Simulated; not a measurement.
# Glassy 61P2O5-39K2O (mol %) (152 atoms): repeated cells from small to large, part 2 of 2

Wanted: cost and convergence against size for glassy 61P2O5-39K2O (mol %) (152 atoms).

Kohn-Sham DFT, PBEsol, PAW (set soft_2), plane waves.

The cell: 34 P, 22 K and 96 O. The quench rate of 500 K/ps far exceeds what a furnace or splat quench reaches. The starting topology of bonds comes from the classical model.

So far. Step 5 (Support functions, 1216 atoms): The energy lies 5.38 meV/atom below the dense-mesh reference.

**6. Truncated density matrix, 1216 atoms**

Cutting the density matrix at a range is meant to remove the step that grows fastest with size; it needs a cell with a gap.

This step: Kohn-Sham DFT, PBEsol, PAW (set soft_2), localised support functions (medium), truncated density matrix.

File input.yaml:

```yaml
crystal:
  lattice:
    - [13.52271, 0.0, 0.0]
    - [0.0, 13.52271, 0.0]
    - [0.0, 0.0, 13.52271]
  atoms:
    [... the 152 atom lines of step 2 ...]
  supercell: [2, 2, 2]
kpoints:
  mp_grid: { grid: [1, 1, 1] }
hamiltonian:
  xc: pbesol
scf:
  occupations: { method: fixed }
  eigensolver:
    kind:
      support_functions: { accuracy: medium, density_matrix: { truncated: {} } }
    mixed_precision: true
  mixing: { beta: 0.2 }
  max_iter: 150
output:
  forces: true
```

Command:

```console
$ dft run input.yaml --threads 5 --pin off --max-ram 76800MiB --backend cuda --events-out ev --progress --plain --runs-dir out
```

Numbers of over 12 decimals in the logs are rounded to 6 here.

Log:

```text
Warning: scf.eigensolver.kind.support_functions: disabling space-group detection — the functions' gradient is summed over unrotated k-points, so no spatial operation reduces the k-mesh or symmetrises the density; time reversal is kept, so that k and −k are solved as one point where they differ and the mesh holds both, and exact exchange and, on two spinor components, a DFT+U term hold to it where the run has them: [...]
Warning: basis.ecutwfc = 464 eV, auto-derived: no grid that the accuracy of the support functions lays serves the files at the lower one that their records recommend; a deck with other species or settings can derive another value
settings of this run that can trade accuracy for cost: scf.eigensolver.mixed_precision: true; scf.eigensolver.kind.support_functions; scf.eigensolver.kind.support_functions.density_matrix.truncated [...]
[...]
GPU FFT provider: cuFFT
GPU libraries: cuBLAS 13.8.2, cuFFT 12.4.0, cuSOLVER 12.3.4
Crystal: 1216 atoms, lattice volume = 19782.501 Å³
Basis set: ecut = 464 eV, 448855 PW (Γ), exchange–correlation on 384×384×384 points (8 copies of the dense FFT grid, shifted against one another)
Bands: 3883, of which v1, the nominal top of the filled ones, is band 3776 counted from 1 (3775 counted from 0)
Symmetry: 1 space group operations
k-points: 1
[...]
GPU buffer pool allocated for 7077888 grid points (all kernels)
Eigensolver: Support functions (medium, 150×150×150 points, laid for a spacing of at most 0.183426 Å, radius 3.786301 Å, up to 3.920343 Å in less dense regions, 8 sites without an atom, 1 species' potentials softened for the grid, 3 wholly corrected for its errors in the mean over positions, [...]
[...]
SCF iter   1: F=—  HF=-898590.590658 eV  |F-HF|=—  |Δ(HF+E_count)|=         —  Δρ=9.73e-2  dr2=2.39e3  ethr=1.00e-1
[...]
SCF iter  25: F=—  HF=-899319.703420 eV  |F-HF|=—  |Δ(HF+E_count)|=   1.55e-4  Δρ=4.17e-6  dr2=6.11e-6  ethr=1.78e-10  κ⁻¹=2.5e-4(r=7)
SCF iter  26: F=-899319.703428 eV  HF=-899319.703429 eV  |F-HF|=7.50e-7  |Δ(HF+E_count)|=   9.66e-6  Δρ=3.94e-6  dr2=4.32e-6  ethr=8.09e-11
WARN: states of the grid below an occupied one that the support functions miss were sought only among those that the levels near the highest filled one couple to: one that couples little to each, as a local one in a large cell, is not found (with such a state the run ended in a higher one, [...]
SCF 1 converged in 26 iterations: F = -899319.913661 eV  dr2 = 4.32e-6
[...]
SCF converged after 26 iterations
Stability not checked: this state was not tested for a lower state beside it, because the mixer in use, unlike msr1, does not test its closes by its own steps (another_mixer; see scf.mixing.algorithm and scf.lower_state_search)
Free energy (F): -899319.913661 eV
[...]
Internal energy: -899319.913661 eV  (E = F + TS)
E sigma→0 (E₀):  -899319.913661 eV
Fermi energy:    3.928021 eV
[...]
Σ components = -899319.913661   (vs F -899319.913661, Δ=0.00e0)
--- Forces (eV/Å), atoms counted from 1 ---
  atom   1  P      4.38043960    -2.24120311    -3.10840718
  atom   2  P     -0.06126723    -1.90078565    -3.54585775
  atom   3  P      1.46418839     2.21864350    -0.96392888
  atom   4  P      1.15625124     3.21067589    -0.78493869
  atom   5  P     -0.08914161    -1.04956151     5.07643288
  atom   6  P      0.20664334     0.32822131    -1.55873938
  [... forces on the other 1210 atoms ...]
  max |Σ_I F_I| component: 1.72e-2 eV/Å
```

The job ended after 42 s (1 × NVIDIA H100 80GB HBM3 with 5 threads of AMD EPYC 7R13 (Zen 3), shared host; peak memory 4.3 GiB).

That memory is the host's; the program planned up to 28.8 GiB on the GPU.

The program repeats the typed cell 2×2×2 times, 1216 atoms in all; totals in the log are those of the whole repeated cell, and force differences are taken after averaging over the copies of each atom.

The program notes that the search for missed states was only partial.

The energy lies 5.38 meV/atom below the dense-mesh reference.

**7. Scaling with size**

Differences are against the typed cell on a 2×2×2 mesh, which samples like Γ on 1216 atoms (r.m.s. force component 1.49 eV/Å, gap 1.69 eV). Every repeated cell is solved at Γ, and forces are averaged over the copies of each atom. Hardware: 1 × NVIDIA H100 80GB HBM3 with 5 threads of AMD EPYC 7R13 (Zen 3), shared host.

```tsv
atoms	repeats	basis	Δ force, r.m.s. (meV/Å)	Δ energy (meV/atom)	less plane waves of the same size (meV/atom)	gap (eV)	spread among copies (meV/Å)	SCF cycles	time	host memory (GiB)	planned on the GPU (GiB)
152	1×1×1	plane waves	0.899	-0.066	-	1.69	-	11	2.5 s	1.4	6.5
152	1×1×1	support functions	1.19	-5.33	-5.3	1.69	-	15	8.1 s	1.7	6.7
1216	2×2×2	support functions	0.784	-5.38	-	1.69	0.17	19	36 s	4.4	28
1216	2×2×2	truncated density matrix	0.784	-5.38	-	-	0.12	26	42 s	4.3	29
```

**8. The reference in detail**

The comparisons rest on this run, so its electronic structure is set out here.

Neighbours are counted within 2.08 Å (O-P), 3.43 Å (O-K).

Length of the force by element and coordination:

```tsv
element	coordination	atoms	mean length of the force (eV/Å)	spread	least	most
K	all	22	0.879	0.390	0.329	1.73
K	4	5	1.13	0.252	0.841	1.52
K	5	9	0.898	0.470	0.329	1.73
K	6	6	0.706	0.264	0.334	1.16
K	7	2	0.674	0.113	0.560	0.787
O	all	96	1.91	1.03	0.199	4.77
O	1	6	0.982	0.256	0.589	1.30
O	2	46	2.04	1.04	0.199	4.77
O	3	23	1.92	1.14	0.526	4.20
O	4	19	1.85	0.914	0.580	3.98
O	5	2	1.85	0.228	1.62	2.08
P	all	34	3.82	1.11	1.61	6.17
P	4	32	3.86	1.13	1.61	6.17
P	5	2	3.22	0.331	2.88	3.55
```

Löwdin charges by element and coordination (they lack the spilled electrons, 0.096 e an atom on average):

```tsv
element	coordination	atoms	mean charge (e)	spread	least	most
K	all	22	0.845	0.0095	0.831	0.864
K	4	5	0.853	0.0086	0.838	0.862
K	5	9	0.843	0.0098	0.831	0.864
K	6	6	0.843	0.0059	0.832	0.850
K	7	2	0.837	0.0027	0.834	0.839
O	all	96	-0.819	0.0916	-0.971	-0.669
O	1	6	-0.870	0.0382	-0.918	-0.805
O	2	46	-0.754	0.0685	-0.909	-0.669
O	3	23	-0.84	0.0757	-0.954	-0.700
O	4	19	-0.919	0.027	-0.971	-0.878
O	5	2	-0.937	0.0201	-0.957	-0.917
P	all	34	2.20	0.0511	2.11	2.34
P	4	32	2.20	0.0526	2.11	2.34
P	5	2	2.21	0.0058	2.20	2.21
```

States in the cell by windows of 1 eV, zero at the Fermi level; the larger projections on atomic orbitals stand beside the total:

```tsv
from (eV)	to (eV)	total	O p	P p	O s
-10	-9	4.0	2.9	0.8	0.2
-9	-8	7.0	5.4	0.7	0.6
-8	-7	46.2	36.4	3.9	4.0
-7	-6	66.8	53.0	4.8	5.9
-6	-5	67.8	56.1	3.8	4.9
-5	-4	68.5	59.3	3.4	3.1
-4	-3	78.3	70.4	3.3	1.7
-3	-2	85.8	79.7	2.6	0.9
-2	-1	44.1	42.1	0.8	0.1
-1	0	28.8	27.5	0.5	0.1
0	1	0.8	0.8	0.0	0.0
1	2	2.4	0.4	0.5	0.4
2	3	8.7	0.9	1.1	1.3
3	4	17.9	1.7	2.7	2.1
4	5	33.3	2.6	5.9	2.7
```

With fixed occupations the program's Fermi level is the highest filled level; weight inside the gap is the broadening of levels at its edges.

Between -26 and -10 eV lie 402 more states.

The stored curve holds about 900 of the 944 electrons; the rest, give or take the few that broadening carries across the Fermi level, lie in deeper levels below its range.

The levels nearest the highest filled one (over half full), pooled over k-points and spins:

```tsv
level less the highest filled one (eV)	occupation
-1.0e-4	2
-1.0e-4	2
-1.0e-4	2
-1.0e-4	2
-1.0e-4	2
0	2
1.69	0
1.72	0
1.73	0
1.75	0
1.77	0
1.78	0
```

Mean Löwdin charges: K +0.84, O -0.82, P +2.20 e (they miss 1.6 % of the electrons, so they add up to more than the cell's charge).

**9. Results**

| Quantity | Value |
| --- | --- |
| free energy per atom | -739.5669 eV/atom |
| pressure | 1.824 GPa |
| r.m.s. force component | 1.489 eV/Å |
| gap (highest filled to lowest empty level) | 1.688 eV |
| wall time of the 5 DFT runs | 1.7 min |

In words: With support functions, the time grows as the 0.7 power of the atom count between the two largest sizes, 152 and 1216 atoms (15 and 19 SCF cycles). The smaller run is short enough for fixed overheads to flatten this slope. At 1216 atoms truncation (run in mixed precision) changes the energy by +0.0007 meV/atom and takes 1.2 times the time of the full density matrix. At equal size the support functions lie 5.3 meV/atom below plane waves, likely because their grid holds more waves than 420 eV; no run tests this. At the largest size the support functions' forces differ from the reference by 0.053 % of the r.m.s. force, where they sample the same k-points. In some support-function runs the search for missed states was left out or partial.

Between filled and empty levels lie 1.69 eV (on the run's k-points); a semilocal functional tends to put such gaps too low. In a disordered cell it changes from sample to sample, and tail or defect levels can set it.

Caveats: The force components of 1.5 eV/Å r.m.s. reflect the temperature of the frame as well as the gap between the generating potential and DFT. The pressure of 1.8 GPa is that of one thermal frame, in which the classical model's bond lengths enter as well as the volume, without the kinetic term.

[Logs are printed without paths, hosts, clocks, repeated set-up lines and the standing remarks that a program may print on its own settings, such as how far it seeks lower states.]

[Hosts, paths, dates, database ids (printed as entryN), source tags and the programs' standing remarks are cut or masked in the printed files.]
